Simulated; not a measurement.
Entries from a set of simulations; values are calculated unless marked as measured.

### Sb monolayer: phonons and vibrational spectra

The cell holds 2 atoms: 2 Sb. Its edges and angles: a = 4.123 Å, b = 4.123 Å, c = 27.080 Å, α = 90.0°, β = 90.0°, γ = 120.0°. Vacuum lies along c.

```
Sb
1.0
     4.12311    0.00000    0.00000
    -2.06155    3.57071    0.00000
     0.00000    0.00000   27.08000
Sb
2
Direct
  0.33333 0.66667 0.39944
  0.66667 0.33333 0.33911
```

```
method                                                  : DFT PBE, scalar-relativistic, plane waves, PAW
program                                                 : unnamed code
settings of one run                                     : cutoff 420 eV, 9×9×1 k-mesh, 3×3×1 q-mesh, fixed occupations
cost                                                    : 2 runs, 6 min in all on 8 threads of Arm Neoverse V1, shared host (the runs of this entry)
notes                                                   : Values taken over the cell’s volume include its vacuum. The program’s warnings: symmetry narrowed by fft grid. In a sheet or slab the interpolated bending branch near Γ is rough, since the rotational sum rule isn’t imposed. Spin-orbit coupling is left out, which can matter for the heavy elements here. The starting cell was built on a prototype and not taken from a measurement. These are harmonic frequencies at zero temperature: anharmonic shifts, linewidths and thermal expansion are left out.
space group (within 0.01 Å)                             : P-3m1
area per atom                                           : 7.36 Å²
gap on the k-mesh                                       : 1.31 eV
highest optical mode at the zone centre (no LO-TO term) : 198 cm⁻¹
lowest optical zone-centre mode                         : 159 cm⁻¹
largest Born charge (third of the trace)                : 0 e
lowest mode on the q mesh (acoustic modes at Γ apart)   : 24.4 cm⁻¹
highest frequency on the path or at a solved wavevector : 198 cm⁻¹
zero-point energy per atom                              : 18.8 meV
heat capacity at 300 K                                  : 24.3 J/(mol atoms K)
vibrational entropy at 300 K                            : 50.2 J/(mol atoms K)
imaginary modes on the 3×3×1 q mesh                     : none
```

The structure is a minimum as far as tested: no mode is imaginary at the 3 irreducible wavevectors of the 3×3×1 mesh, and the softest away from the acoustic zeros lies at 24 cm⁻¹. The optical modes at Γ span 159 to 198 cm⁻¹.

[Logs are printed without paths, hosts, clocks, repeated set-up lines and the standing remarks that a program may print on its own settings, such as how far it seeks lower states.]

[Hosts, paths, dates, database ids (printed as entryN), source tags and the programs' standing remarks are cut or masked in the printed files.]
